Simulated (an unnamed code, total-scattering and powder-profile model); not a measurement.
# The PDF of Ti2Si2Pb

Space group I4/mmm (no. 139), a = 4.3075 Å, c = 10.5266 Å.

| site | atom | x | y | z |
| --- | --- | --- | --- | --- |
| 2a | Pb | 0 | 0 | 0 |
| 4d | Ti | 1/2 | 0 | 1/4 |
| 4e | Si | 0 | 0 | 0.3856 |

The structure is made up (other elements in a known structure type) and was relaxed with DFT (PBE) in that symmetry; it need not be stable.

Simulated PDF in the usual small-box form: Gaussian pair peaks weighted by bi bj/⟨b⟩² (atomic numbers for X-rays), the baseline −4πρ₀r, resolution damping and a Fourier cut at Qmax. Settings: neutron weights, Uiso Pb 0.0043, Ti 0.0074, Si 0.0094 Å², Qmax 25 Å⁻¹, Qdamp 0.01 Å⁻¹, Qbroad 0.01 Å⁻¹, δ₂ 0 Å², r up to 15.0 Å.

Predict G(r) up to 15 Å.

| maximum (Å) | G (Å⁻²) | heaviest pairs near it |
| --- | --- | --- |
| 3.21 | 18.5 | Pb–Si 3.275 Å, 8 per Pb on average; Ti–Ti 3.046 Å, 4 per Ti on average |
| 4.27 | 18.0 | Pb–Pb 4.307 Å, 4 per Pb on average; Ti–Si 4.399 Å, 4 per Ti on average (negative weight); Si–Si 4.175 to 4.307 Å, 8 per Si on average |

Weights bi bj/⟨b⟩² an atom pair: Pb–Pb 18.86, Pb–Ti -6.90, Pb–Si 8.32, Ti–Ti 2.52, Ti–Si -3.04, Si–Si 3.67.

Pairs of Ti with the other elements have negative weight and lower G where they fall. Further pairs under 3.3 Å, not among the heaviest above: Si–Si 2.408 Å, 1 per Si; Ti–Si 2.584 Å, 4 per Ti.

Maxima of clear prominence from the shortest distance on, r in Å (G in Å⁻²): 3.21 (18.5), 4.27 (18.0), 5.23 (-6.6), 6.05 (41.2), 6.86 (16.9), 7.32 (10.0), 7.74 (2.2), 8.61 (42.9), 9.63 (18.0), 10.52 (28.2), 11.54 (19.0), 12.17 (43.6), 12.55 (8.0), 12.95 (4.7), 13.62 (58.6), 14.30 (24.6).

r (Å), G (Å⁻²) and a bar from the least value:
```
     0.90      -0.57 ##############
     1.05      -0.72 ##############
     1.35      -0.95 ##############
     1.50      -0.91 ##############
     1.65      -1.08 ##############
     1.95      -1.16 ##############
     2.10      -1.33 ##############
     2.40      -4.04 #############
     2.55     -11.86 ##########
     2.70      -9.09 ###########
     3.00       3.87 ################
     3.15      15.07 ####################
     3.30       9.75 ##################
     3.60      -6.10 ############
     3.75      -2.28 ##############
     3.90       0.22 ###############
     4.20      14.81 ####################
     4.35      13.06 ###################
     4.65      -3.56 #############
     4.80      -3.59 #############
     4.95      -9.97 ###########
     5.25      -6.83 ############
     5.40     -24.59 #####
     5.55     -28.32 ####
     5.85      12.16 ###################
     6.00      37.15 ############################
     6.15      26.77 ########################
     6.45      -0.71 ##############
     6.60      -2.02 ##############
     6.90      15.23 ####################
     7.05      -2.22 ##############
     7.20       2.73 ###############
     7.50      -0.83 ##############
     7.65      -0.70 ##############
     7.80       0.60 ###############
     8.10     -26.98 ####
     8.25     -34.56 ##
     8.40      -5.93 ############
     8.70      28.16 #########################
     8.85       3.83 ################
     9.00      -3.54 #############
     9.30     -33.04 ##
     9.45      -2.99 #############
     9.75      10.83 ##################
     9.90       4.52 ################
    10.05      -4.49 #############
    10.35       0.13 ##############
    10.50      27.75 #########################
    10.65      13.57 ###################
    10.95     -10.70 ##########
    11.10     -30.20 ###
    11.25     -10.84 ##########
    11.55      18.88 #####################
    11.70      -1.21 ##############
    12.00     -11.23 ##########
    12.15      42.10 ##############################
    12.30      17.68 #####################
    12.60       6.56 #################
    12.75      -1.36 ##############
    12.90       3.64 ################
    13.20     -20.34 #######
    13.35     -39.12 
    13.50      21.24 ######################
    13.80       6.28 #################
    13.95     -31.35 ###
    14.25      20.59 ######################
    14.40      15.76 ####################
    14.55      -9.74 ###########
    14.85     -15.32 #########
    15.00      -2.16 ##############
```

Partial contributions at the maxima (each with its share of the baseline):

```csv
r (Å),Pb-Pb,Pb-Ti,Pb-Si,Ti-Ti,Ti-Si,Si-Si
3.20,-1.5,-1.9,19.9,1.1,2.0,-1.2
4.25,10.5,3.0,-2.2,1.6,-0.9,5.5
5.25,-2.4,1.2,-4.5,-0.1,0.7,-1.7
6.05,26.5,4.2,3.1,4.7,-3.2,5.8
6.85,-3.3,-1.1,16.4,5.5,1.7,-2.3
7.30,-3.5,5.0,6.0,-1.9,3.1,1.1
7.75,-3.7,5.6,4.8,-1.9,0.1,-2.8
8.60,32.4,6.1,-6.8,5.4,-1.0,6.8
9.65,8.4,6.8,0.8,0.2,-0.3,1.8
10.50,8.5,7.1,7.5,0.2,3.8,0.7
11.55,-3.7,7.9,19.7,-2.2,-1.0,-1.8
12.15,29.1,7.2,-3.2,4.2,-0.9,5.7
```

Run time: 13 s on 4 threads of Arm Neoverse V2, shared host (unnamed code, cell relaxation, PBE, Ti2Si2Pb, 5 atoms, k-mesh 9×9×9, cutoff 420 eV).

[Logs are printed without paths, hosts, clocks, repeated set-up lines and the standing remarks that a program may print on its own settings, such as how far it seeks lower states.]

[A formula made up here can match a known compound.]
